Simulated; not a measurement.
# Series on a generalised stacking fault on (110) of a KCl-RbCl solid solution, by slip in units of [001]

How does the energy change as one half of the crystal slips over the other?

Computed with an electronic-structure code: Kohn-Sham DFT, PBE, PAW (set soft_2). Every run is a single point, with the atoms held where the recipe put them (cutoff of the plane-wave runs 420 eV, gaussian smearing of 0.025 eV).

First member: CsCl-type KCl lattice (a = 3.6697 Å, the value set for the mixture), cell with z along [110], 2 x 2 x 5 periods; the third cell vector is tilted by 0.000 of [001] and lengthened by 0.1 Å, so the stacking has no slip; displaced by a Gaussian of 0.01 Å; 13 of 40 K sites given to Rb at random (lattice constant by Vegard's rule between KCl and RbCl).

Last member: CsCl-type KCl lattice (a = 3.6697 Å, the value set for the mixture), cell with z along [110], 2 x 2 x 5 periods; the third cell vector is tilted by 0.917 of [001] and lengthened by 0.1 Å, so the cell holds one fault; displaced by a Gaussian of 0.01 Å; 13 of 40 K sites given to Rb at random (lattice constant by Vegard's rule between KCl and RbCl).

The members:

```csv
slip in units of [001],reduced formula,atoms,valence electrons,k-mesh,basis,density (g/cm³)
0,K27Rb13Cl40,80,640,2×1×1,plane waves,3.00
0.0833,K27Rb13Cl40,80,640,2×1×1,plane waves,3.00
0.1667,K27Rb13Cl40,80,640,2×1×1,plane waves,3.00
0.25,K27Rb13Cl40,80,640,2×1×1,plane waves,3.00
0.3333,K27Rb13Cl40,80,640,2×1×1,plane waves,3.00
0.4167,K27Rb13Cl40,80,640,2×1×1,plane waves,3.00
0.5,K27Rb13Cl40,80,640,2×1×1,plane waves,3.00
0.5833,K27Rb13Cl40,80,640,2×1×1,plane waves,3.00
0.6667,K27Rb13Cl40,80,640,2×1×1,plane waves,3.00
0.75,K27Rb13Cl40,80,640,2×1×1,plane waves,3.00
0.8333,K27Rb13Cl40,80,640,2×1×1,plane waves,3.00
0.9167,K27Rb13Cl40,80,640,2×1×1,plane waves,3.00
```

The input of the first member, without its atom lines; other members have their own cell and atoms, and may differ in mesh, basis and outputs:

```yaml
crystal:
  lattice:
    - [7.3394, 0.0, 0.0]
    - [0.0, 10.37948, 0.0]
    - [0.0, 0.0, 26.0487]
  atoms:
    [... 80 lines ...]
kpoints:
  mp_grid: { grid: [2, 1, 1] }
hamiltonian:
  xc: pbe
scf:
  occupations: { method: gaussian, width: 0.025 }
output:
  forces: true
  stress: true
  populations: true
  dos:
    method: { smearing: { sigma: 0.15 } }
    de: 0.1
    projected: { site_lists: { Cl: [Cl], K: [K], Rb: [Rb] } }
  eigenvalues: true
  write_density: true
  write_potential: true
  volumetric_format: npy
```

Q: What do these runs give, and what do they cost?

Results; charges are mean Löwdin charges in e:

```csv
slip in units of [001],"energy less the first member's, over the cell's cross-section (mJ/m²)",pressure (GPa),r.m.s. force (eV/Å),gap (eV),q(K),q(Rb),q(Cl)
0,0.0,4.84,0.102,5.57,+0.75,+0.80,-0.70
0.0833,17.4,4.88,0.101,5.57,+0.75,+0.80,-0.70
0.1667,68.2,4.99,0.109,5.57,+0.76,+0.80,-0.70
0.25,148.6,5.15,0.147,5.56,+0.76,+0.80,-0.70
0.3333,242.1,5.31,0.204,5.54,+0.76,+0.80,-0.70
0.4167,318.6,5.44,0.255,5.51,+0.76,+0.80,-0.70
0.5,347.2,5.48,0.274,5.50,+0.76,+0.80,-0.70
0.5833,315.0,5.43,0.253,5.52,+0.76,+0.80,-0.70
0.6667,236.4,5.30,0.202,5.54,+0.76,+0.80,-0.70
0.75,142.9,5.14,0.146,5.57,+0.76,+0.80,-0.70
0.8333,63.9,4.98,0.111,5.58,+0.76,+0.80,-0.70
0.9167,14.8,4.88,0.103,5.58,+0.76,+0.80,-0.70
```

The gap is that between the highest filled and lowest empty Kohn-Sham level on the run's k-points, and semilocal functionals tend to put gaps under measured ones. The projection misses up to 0.035 e an atom, so the charges add up to more than the cell's charge.

Bonds in each cell, which the recipe sets and DFT didn't move; cutoffs follow each cell's own g(r) within set bounds (mean length in Å, and neighbours of the second kind about the first):

```csv
slip in units of [001],Cl-K length,Cl-K count,Cl-Rb length,Cl-Rb count
0,3.183,5.40,3.181,2.60
0.0833,3.183,5.40,3.182,2.60
0.1667,3.172,5.25,3.174,2.55
0.25,3.169,5.25,3.172,2.55
0.3333,3.166,5.25,3.170,2.55
0.4167,3.165,5.25,3.169,2.55
0.5,3.164,5.25,3.169,2.55
0.5833,3.165,5.25,3.169,2.55
0.6667,3.166,5.25,3.170,2.55
0.75,3.169,5.25,3.172,2.55
0.8333,3.172,5.25,3.174,2.55
0.9167,3.183,5.40,3.182,2.60
```

Cost on 8 threads of Arm Neoverse V2, shared host:

```csv
slip in units of [001],atoms,basis,k-mesh,SCF cycles,time,host memory (GiB)
0,80,plane waves,2×1×1,6,41 s,6.8
0.0833,80,plane waves,2×1×1,6,40 s,6.8
0.1667,80,plane waves,2×1×1,6,40 s,6.8
0.25,80,plane waves,2×1×1,6,40 s,6.8
0.3333,80,plane waves,2×1×1,6,41 s,6.8
0.4167,80,plane waves,2×1×1,6,41 s,6.8
0.5,80,plane waves,2×1×1,7,41 s,6.8
0.5833,80,plane waves,2×1×1,7,44 s,6.8
0.6667,80,plane waves,2×1×1,6,39 s,6.8
0.75,80,plane waves,2×1×1,6,40 s,6.8
0.8333,80,plane waves,2×1×1,6,41 s,6.8
0.9167,80,plane waves,2×1×1,6,41 s,6.8
```

Times include the outputs that each run asked for, on hosts shared with other jobs.

**Reading.** The highest energy among the slips run is 347 mJ/m², at 0.5; the atoms aren't relaxed by DFT, and random displacements add noise; the random arrangement of atoms on sites adds some scatter. The gap lies between 5.50 and 5.58 eV; the mesh is coarse and needn't hold the band edges. The pressure goes from 4.8 GPa at 0 through a maximum of 5.5 GPa at 0.5 to 4.9 GPa at 0.917; the cells follow a linear rule for the lattice rather than this functional's own volume. The r.m.s. force runs from 0.10 eV/Å to 0.27 eV/Å, the latter at a slip of 0.5.

Caveats: The random displacements of the recipe add to the forces of every member.

[Logs are printed without paths, hosts, clocks, repeated set-up lines and the standing remarks that a program may print on its own settings, such as how far it seeks lower states.]

[Hosts, paths, dates, database ids (printed as entryN), source tags and the programs' standing remarks are cut or masked in the printed files.]
